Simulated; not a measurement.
# How well the gap of HfS2/HfS2/HfS2 (1T multilayer) can be computed

Aim: a best estimate of the quasiparticle gap of HfS2/HfS2/HfS2 (1T multilayer), with each correction and its cost laid out.

Method: density functionals, hybrids, G0W0, plane waves, PAW.

Most raw output is cut from this account.

## Step 1: The starting structure

The cell holds 9 atoms: 3 Hf and 6 S. Its edges and angles: a = 3.640 Å, b = 3.640 Å, c = 56.600 Å, α = 90.0°, β = 90.0°, γ = 120.0°. Regions: layer 1 (HfS2), 3 atoms (1 Hf and 2 S); layer 2 (HfS2), 3 atoms (1 Hf and 2 S); layer 3 (HfS2), 3 atoms (1 Hf and 2 S). Vacuum lies along c.

The start is a generated structure, not a measured one. At the settings of the band run the largest force is still 0.09 eV/Å. Spin-orbit coupling is left out unless a step names it. The Coulomb interaction is cut off across the vacuum.

## Step 2: Relaxing the structure

Gaps follow bond lengths, so the structure is brought to rest first.

This step: DFT, PBE-D3(BJ), plane waves, PAW; PAW set soft_1.

Input file input.yaml:

```yaml
crystal:
  lattice:
    - [3.64, 0.0, 0.0]
    - [-1.82, 3.1523324698, 0.0]
    - [0.0, 0.0, 56.6]
  atoms:
    - { symbol: Hf, position: [0.0, 0.0, 0.3957597173] }
    - { symbol: S, position: [0.3333333333, 0.6666666667, 0.4213780919] }
    - { symbol: S, position: [0.6666666667, 0.3333333333, 0.3701413428] }
    - { symbol: Hf, position: [0.0, 0.0, 0.5] }
    - { symbol: S, position: [0.3333333333, 0.6666666667, 0.5256183745] }
    - { symbol: S, position: [0.6666666667, 0.3333333333, 0.4743816255] }
    - { symbol: Hf, position: [0.0, 0.0, 0.6042402827] }
    - { symbol: S, position: [0.3333333333, 0.6666666667, 0.6298586572] }
    - { symbol: S, position: [0.6666666667, 0.3333333333, 0.5786219081] }
  periodic: [true, true, false]
kpoints:
  mp_grid: { grid: [6, 6, 1] }
hamiltonian:
  xc: pbe
  dispersion: d3bj
  pseudopotentials: { kind: paw, paw: { folder: soft_1 } }
scf:
  occupations: { method: fermi_dirac, width: 0.02 }
relax:
  f_tol: 0.01
  max_steps: 100
  cell: {}
```

On the command line:

```console
$ dft run input.yaml --threads 3 --pin off --max-ram 92160MiB --backend cuda --events-out ev --progress --plain --runs-dir out --devices 1 --max-vram 13GiB
```

Wall time 12 s (1 × NVIDIA H100 80GB HBM3 (shared by 6 runs) with 3 threads of AMD EPYC 7R13 (Zen 3), shared host); peak memory 1.1 GiB; 20 s of CPU time.

Relaxation path:

| step | energy less that of the first step (eV) | largest force component (eV/Å) | volume (Å³) |
| --- | --- | --- | --- |
| 1 | 0.0000 | 0.0696 | 649.46 |
| 2 | -0.0122 | 0.0936 | 634.14 |
| 3 | -0.0195 | 0.0696 | 639.96 |
| 4 | -0.0205 | 0.0027 | 640.32 |
| 5* | -0.0200 | 0.0029 | 640.32 |

Relaxation steps marked * repeat the geometry before them on a plane-wave basis chosen anew for their cell, so energy and pressure can jump there.

The run keeps the 12 symmetry operations that it works with, so distortions that break them were not tested.

| cell as run | before | after | change |
| --- | --- | --- | --- |
| a (Å) | 3.640 | 3.614 | -0.7 % |
| b (Å) | 3.640 | 3.614 | -0.7 % |

The atoms that moved most (Å, along periodic axes as changes of fractional coordinates times the final cell, across vacuum about the mean position):

| atom | dx | dy | dz | length |
| --- | --- | --- | --- | --- |
| S9 | 0.000 | 0.000 | -0.125 | 0.125 |
| S2 | 0.000 | 0.000 | 0.125 | 0.125 |
| Hf7 | 0.000 | 0.000 | -0.122 | 0.122 |
| Hf1 | 0.000 | 0.000 | 0.122 | 0.122 |
| S8 | 0.000 | 0.000 | -0.116 | 0.116 |
| S3 | 0.000 | 0.000 | 0.116 | 0.116 |

## Step 3: PBE bands

The cheap functional maps the bands first; the places of the edges decide which points the dearer methods must see.

This step: DFT, PBE, plane waves, PAW; PAW set soft_1.

The cell differs from the one that the last finished run ended in (c 56.600 → 52.100 Å).

Input file input.yaml:

```yaml
crystal:
  lattice:
    - [3.6143115939, 0.0, 0.0]
    - [-1.8071557969, 3.1300856575, 0.0]
    - [0.0, 0.0, 52.1]
  atoms:
    - { symbol: Hf, position: [0.0, 0.0, 0.3890936916] }
    - { symbol: S, position: [0.3333333333, 0.6666666667, 0.4169792864] }
    - { symbol: S, position: [0.6666666667, 0.3333333333, 0.3611506974] }
    - { symbol: Hf, position: [0.0, 0.0, 0.5] }
    - { symbol: S, position: [0.3333333333, 0.6666666667, 0.5278709897] }
    - { symbol: S, position: [0.6666666667, 0.3333333333, 0.4721290103] }
    - { symbol: Hf, position: [0.0, 0.0, 0.6109063084] }
    - { symbol: S, position: [0.3333333333, 0.6666666667, 0.6388493026] }
    - { symbol: S, position: [0.6666666667, 0.3333333333, 0.5830207136] }
  periodic: [true, true, false]
kpoints:
  mp_grid: { grid: [6, 6, 1] }
  band_path:
    path:
      - [0, 0, 0]
      - [0.5, 0, 0]
      - [0.3333333333333, 0.3333333333333, 0]
      - [0, 0, 0]
    npoints: 10
hamiltonian:
  xc: pbe
  pseudopotentials: { kind: paw, paw: { folder: soft_1 } }
scf:
  occupations: { method: fermi_dirac, width: 0.02 }
  n_extra_bands: 7
output:
  eigenvalues: true
  forces: true
  stress: true
  write_density: true
  write_potential: true
  elf: true
  volumetric_format: npy
```

Elapsed: 7.7 s, on 1 × NVIDIA H100 80GB HBM3 (shared by 6 runs) with 3 threads; peak memory 1.2 GiB.

This step gave:

* filled bands: 57
* gap: 1.103 eV
* valence top at: Γ
* conduction bottom at: M
* least direct gap: 1.915 eV
* cell height: 52.10 Å
* thickness between outer atoms: 14.47 Å
* ionisation potential (top face): 6.313 eV
* electron affinity (top face): 5.210 eV

The gap is indirect, with the least direct gap 0.81 eV higher.

Electronic bands along the path, in eV, zero at the top of the highest nominally filled band:

| point | band 54 | band 55 | band 56 | band 57 | band 58 | band 59 | band 60 | band 61 |
| --- | --- | --- | --- | --- | --- | --- | --- | --- |
| Γ | -0.05 | -0.05 | 0.00 | 0.00 | 1.99 | 1.99 | 2.02 | 2.02 |
| halfway | -0.87 | -0.85 | -0.61 | -0.35 | 1.57 | 1.59 | 1.62 | 3.27 |
| M | -1.23 | -1.10 | -1.00 | -0.94 | 1.10 | 1.17 | 1.21 | 4.12 |
| halfway | -1.82 | -1.60 | -1.42 | -1.22 | 1.91 | 2.03 | 2.12 | 3.85 |
| K | -1.87 | -1.81 | -1.81 | -1.66 | 2.69 | 2.78 | 2.85 | 3.41 |
| halfway | -1.62 | -0.75 | -0.64 | -0.57 | 2.24 | 2.33 | 2.41 | 2.51 |
| Γ | -0.05 | -0.05 | 0.00 | 0.00 | 1.99 | 1.99 | 2.02 | 2.02 |

Electrostatic potential energy in the ca plane at fractional y = 0.000, with atoms of Hf within 0.2 Å of it. With pseudopotentials it is smooth inside the atoms' cores, unlike the true potential.

Values in eV, 5 rows by 16 columns, each cell a mean:
```
  0   0   0   0   0   0  -1  -6 -31 -32  -6  -1  -1 -10 -34 -27
  0   0   0   0   0   0  -1  -5 -11 -12  -5  -1  -2  -6 -13 -10
  0   0   0   0   0   0  -2  -7  -5  -6  -7  -2  -3  -7  -5  -6
  0   0   0   0   0   0  -1  -5 -17 -17  -5  -1  -2  -6 -20 -14
  0   0   0   0   0   0  -1  -7 -33 -33  -7  -1  -1 -11 -34 -30
```
Columns run along c (16.0 Å, from fractional 0.22 to 0.53 of the cell; values clipped at the 3rd and 97th percentile), rows up along a (3.6 Å). Atoms in or near the plane, at fractional coordinates: Hf at (0.39, 0.00), Hf at (0.50, 0.00).

ELF in the ca plane at fractional y = 0.000, with atoms of Hf within 0.2 Å of it. It is the smooth field of the valence electrons, not physical close to the nuclei.

Values, 5 rows by 16 columns, each cell a mean:
```
0.00 0.00 0.00 0.00 0.00 0.00 0.06 0.15 0.58 0.59 0.15 0.05 0.07 0.17 0.69 0.45
0.00 0.00 0.00 0.00 0.00 0.05 0.39 0.65 0.28 0.28 0.65 0.23 0.35 0.61 0.23 0.36
0.00 0.00 0.00 0.00 0.00 0.10 0.56 0.78 0.44 0.43 0.77 0.32 0.46 0.76 0.34 0.55
0.00 0.00 0.00 0.00 0.00 0.03 0.28 0.53 0.29 0.29 0.52 0.18 0.27 0.49 0.29 0.31
0.00 0.00 0.00 0.00 0.00 0.00 0.03 0.09 0.66 0.67 0.09 0.03 0.04 0.13 0.77 0.52
```
Columns run along c (16.0 Å, from fractional 0.22 to 0.53 of the cell), rows up along a (3.6 Å). Atoms in or near the plane, at fractional coordinates: Hf at (0.39, 0.00), Hf at (0.50, 0.00).

## Step 4: PBE+SOC

The many-body steps leave out spin-orbit coupling, so its effect is taken from a two-component run, with twice the bands.

This step: DFT, PBE with spin-orbit coupling, plane waves, PAW; PAW set soft_1.

input.yaml: that of step 3 with these lines changed.

```diff
@@ -20,13 +20,16 @@
     path:
-      - [0, 0, 0]
-      - [0.5, 0, 0]
-      - [0.3333333333333, 0.3333333333333, 0]
-      - [0, 0, 0]
-    npoints: 10
+      - [0.0, 0.0, 0.0]
+      - [0.5, 0.0, 0.0]
+      - [0.3333333333, 0.3333333333, 0.0]
+      - [0.25, 0.0, 0.0]
+    npoints: 1
 hamiltonian:
   xc: pbe
-  pseudopotentials: { kind: paw, paw: { folder: soft_1 } }
+  pseudopotentials: { kind: paw_fr, paw: { folder: soft_1 } }
 scf:
   occupations: { method: fermi_dirac, width: 0.02 }
-  n_extra_bands: 7
+  n_extra_bands: 14
+magnetization:
+  noncollinear: true
+  spin_orbit: true
 output:
@@ -35,5 +38 @@
   stress: true
-  write_density: true
-  write_potential: true
-  elf: true
-  volumetric_format: npy
```

It took 9.5 s on 1 × NVIDIA H100 80GB HBM3 (shared by 6 runs) with 3 threads; peak memory 1.3 GiB; 15 s of CPU time.

This step gave:

| Quantity | Value |
| --- | --- |
| gap | 1.040 eV |
| valence top at | Γ |
| conduction bottom at | M |
| least direct gap | 1.910 eV |
| ionisation potential (top face) | 6.244 eV |
| electron affinity (top face) | 5.204 eV |

The gap stands −0.06 eV against PBE.

## Step 5: HSE06

HSE06 mixes in a quarter of exact exchange at short range. Exchange couples all pairs of k points, which makes a full band path dear, so levels are read on the mesh and at chosen points.

This step: DFT, HSE06, plane waves, PAW; PAW set soft_1.

input.yaml: that of step 4 with these lines changed.

```diff
@@ -26,13 +26,8 @@
 hamiltonian:
-  xc: pbe
-  pseudopotentials: { kind: paw_fr, paw: { folder: soft_1 } }
+  xc: hse06
+  pseudopotentials: { kind: paw, paw: { folder: soft_1 } }
 scf:
-  occupations: { method: fermi_dirac, width: 0.02 }
-  n_extra_bands: 14
-magnetization:
-  noncollinear: true
-  spin_orbit: true
+  occupations: { method: fixed }
+  n_extra_bands: 7
 output:
   eigenvalues: true
-  forces: true
-  stress: true
```

Run time: 53 s. Hardware: 1 × NVIDIA H100 80GB HBM3 (shared by 6 runs) with 3 threads; peak memory 1.9 GiB.

Numbers from this step:

| Item | Value |
| --- | --- |
| gap | 1.933 eV |
| valence top at | Γ |
| conduction bottom at | M |
| least direct gap | 2.833 eV |
| ionisation potential (top face) | 6.956 eV |
| electron affinity (top face) | 5.023 eV |

The gap stands +0.83 eV against PBE.

## Step 6: G0W0, 6×6×1 mesh, 313 empty bands, screening to 38 eV, PAW set soft_1 files

G0W0 replaces the xc potential by the self-energy, built once from these orbitals. Only a window of levels is corrected, while the sums run over the empty bands that the input names. This step takes PAW set soft_1 files.

This step: G0W0 on PBE, plane waves, PAW; PAW set soft_1.

input.yaml: that of step 5 with these lines changed.

```diff
@@ -18,11 +18,4 @@
   mp_grid: { grid: [6, 6, 1] }
-  band_path:
-    path:
-      - [0.0, 0.0, 0.0]
-      - [0.5, 0.0, 0.0]
-      - [0.3333333333, 0.3333333333, 0.0]
-      - [0.25, 0.0, 0.0]
-    npoints: 1
 hamiltonian:
-  xc: hse06
+  xc: pbe
   pseudopotentials: { kind: paw, paw: { folder: soft_1 } }
@@ -30,4 +23,7 @@
   occupations: { method: fixed }
-  n_extra_bands: 7
-output:
-  eigenvalues: true
+gw:
+  n_empty_bands: 313
+  ecut_chi: 38
+  qp_bands: [v3, c3]
+  qp_kpoints: band_edges
+  screening: { model: contour_deformation }
```

Elapsed: 35 s, on 1 × NVIDIA H100 80GB HBM3 (shared by 6 runs) with 3 threads; peak memory 1.9 GiB.

This step gave:

```yaml
bands_summed: 370
plane_waves_in_the_screening_matrix: 299
g0w0_gap_on_the_mesh: 1.898 eV
k_of_the_valence_top: 0, 0, 0
k_of_the_conduction_bottom: 0, -0.5, 0
starting_gap_on_the_mesh: 1.103 eV
least_direct_g0w0_gap_on_the_computed_points: 2.832 eV
```

The gap on the mesh goes from 1.10 eV to 1.90 eV, a correction of +0.80 eV. Between the two edge states, bare exchange in place of the xc potential would open the gap by 6.54 eV, and correlation takes back 5.74 eV.

## Step 7: G0W0, 6×6×1 mesh, 783 empty bands, screening to 70 eV, PAW set soft_1 files

Bands and screening cutoff are moved together, since each hides the error of the other.

input.yaml: that of step 6 with these lines changed.

```diff
@@ -23,5 +23,6 @@
   occupations: { method: fixed }
+  convergence: { dr2_threshold: 1.0e-10 }
 gw:
-  n_empty_bands: 313
-  ecut_chi: 38
+  n_empty_bands: 783
+  ecut_chi: 70.0
   qp_bands: [v3, c3]
```

Elapsed: 42 s, on 1 × NVIDIA H100 80GB HBM3 (shared by 6 runs) with 3 threads; peak memory 3.1 GiB; 67 s of CPU time.

Numbers from this step:

```yaml
bands_summed: 840
plane_waves_in_the_screening_matrix: 845
q_points_in_the_mesh: 36
g0w0_gap_on_the_mesh: 1.969 eV
k_of_the_valence_top: 0, 0, 0
k_of_the_conduction_bottom: 0, -0.5, 0
starting_gap_on_the_mesh: 1.103 eV
z_at_the_valence_top: 0.7399
z_at_the_conduction_bottom: 0.7512
least_direct_g0w0_gap_on_the_computed_points: 2.867 eV
```

Against the run with 6×6×1 mesh, 313 empty bands, screening to 38 eV, PAW set soft_1 files, the gap moves by +0.07 eV.

Limits: finite bands, cutoff and mesh; coarse mesh for a sheet; no spin-orbit coupling. v1 is the top filled band, c1 the lowest empty one. Levels before and after the correction, in eV, zero at the valence-band top of each column:

|  | conduction bottom | valence top |
| --- | --- | --- |
| Kohn-Sham | 1.10 | 0.00 |
| G0W0 | 1.97 | 0.00 |

|  | level | occupation | energy (eV) |
| --- | --- | --- | --- |
| Kohn-Sham | Γ v3 | 2 | -0.047 |
| Kohn-Sham | Γ v2-v1 | 2 | 0.000 |
| Kohn-Sham | Γ c1-c2 | 0 | 1.990 |
| Kohn-Sham | Γ c3 | 0 | 2.019 |
| Kohn-Sham | (0 -0.5 0) v3 | 2 | -1.097 |
| Kohn-Sham | (0 -0.5 0) v2 | 2 | -1.001 |
| Kohn-Sham | (0 -0.5 0) v1 | 2 | -0.938 |
| Kohn-Sham | (0 -0.5 0) c1 | 0 | 1.103 |
| Kohn-Sham | (0 -0.5 0) c2 | 0 | 1.173 |
| Kohn-Sham | (0 -0.5 0) c3 | 0 | 1.206 |
| G0W0 | Γ v3 | 2 | -0.064 |
| G0W0 | Γ v2-v1 | 2 | 0.000 |
| G0W0 | Γ c1-c2 | 0 | 2.987 |
| G0W0 | Γ c3 | 0 | 3.040 |
| G0W0 | (0 -0.5 0) v3 | 2 | -1.220 |
| G0W0 | (0 -0.5 0) v2 | 2 | -1.102 |
| G0W0 | (0 -0.5 0) v1 | 2 | -1.002 |
| G0W0 | (0 -0.5 0) c1 | 0 | 1.969 |
| G0W0 | (0 -0.5 0) c2 | 0 | 2.070 |
| G0W0 | (0 -0.5 0) c3 | 0 | 2.090 |

The parts of the quasiparticle energy at the two band edges (eV; QP = start + Σx + Σc − Vxc):

| run | edge | start | Σx | Σc | Vxc | Z | QP |
| --- | --- | --- | --- | --- | --- | --- | --- |
| 370 bands | valence top | -6.31 | -18.67 | 2.20 | -16.41 | 0.75 | -6.37 |
| 370 bands | conduction bottom | -5.21 | -10.21 | -3.54 | -14.49 | 0.76 | -4.48 |
| 840 bands | valence top | -6.31 | -18.67 | 1.89 | -16.41 | 0.74 | -6.68 |
| 840 bands | conduction bottom | -5.21 | -10.21 | -3.78 | -14.49 | 0.75 | -4.71 |

## Step 8: The ladder

Times are wall times on 1 × NVIDIA H100 80GB HBM3 (shared by 6 runs) with 3 threads of AMD EPYC 7R13 (Zen 3), shared host, good to a factor of about two. G0W0 rows are gaps on the mesh, lowered by the amount that the mesh misses the start's edges, a rough step that assumes the same correction there.

| level | gap (eV) | least direct gap (eV) | time |
| --- | --- | --- | --- |
| PBE | 1.10 | 1.91 | 7.7 s |
| PBE+SOC | 1.04 | 1.91 | 9.5 s |
| HSE06 | 1.93 | 2.83 | 53 s |
| G0W0@PBE (313 empty bands) | 1.90 | - | 35 s |
| G0W0@PBE (783 empty bands) | 1.97 | - | 42 s |

## Step 9: Adding up the best estimate

| term | eV | running total (eV) |
| --- | --- | --- |
| G0W0 on the mesh, top rung | 1.969 | 1.969 |
| to the limit, by a line in one over the bands through the two top rungs | +0.056 | 2.024 |
| spin-orbit change, from PBE | −0.063 | 1.961 |

## Step 10: Outcome

```yaml
pbe_gap: 1.10 eV, indirect
hse06: 1.93 eV
g0w0_top_rung_on_the_mesh: 1.97 eV
best_estimate_g0w0_pbe_with_spin_orbit_change: 1.96 eV
gw_settings_of_the_top_rung: 6×6×1 mesh, 783 empty bands, screening to 70 eV, PAW set soft_1 files
known_limits: one-shot GW, static lattice; one k mesh, untested; coarse mesh for a sheet
```

**Reading.** The best estimate for G0W0@PBE is 1.96 eV, indirect by PBE+SOC, against 1.04 eV at the start (both with spin-orbit coupling). The limit rests on the two highest rungs, unchecked by another pair. Among the functionals HSE06 comes nearest: −0.09 eV from the estimate without its spin-orbit term (2.02 eV). All runs took 2.7 min, 48 % of it in G0W0. The mesh in the plane is coarse for a sheet; gap and any exciton binding can still move on denser ones.

[Paths, hosts, dates, memory and timing lines, banners, echoed tables and standing remarks are left out of the program output.]

[Logs are printed without paths, hosts, clocks, repeated set-up lines and the standing remarks that a program may print on its own settings, such as how far it seeks lower states.]

[Runs of the session that timed out or met a known fault of the program may be left out.]

[Cells called generated may have been cut or substituted from an entry of the Crystallography Open Database or the Materials Project.]

[Hosts, paths, dates, database ids (printed as entryN), source tags and the programs' standing remarks are cut or masked in the printed files.]
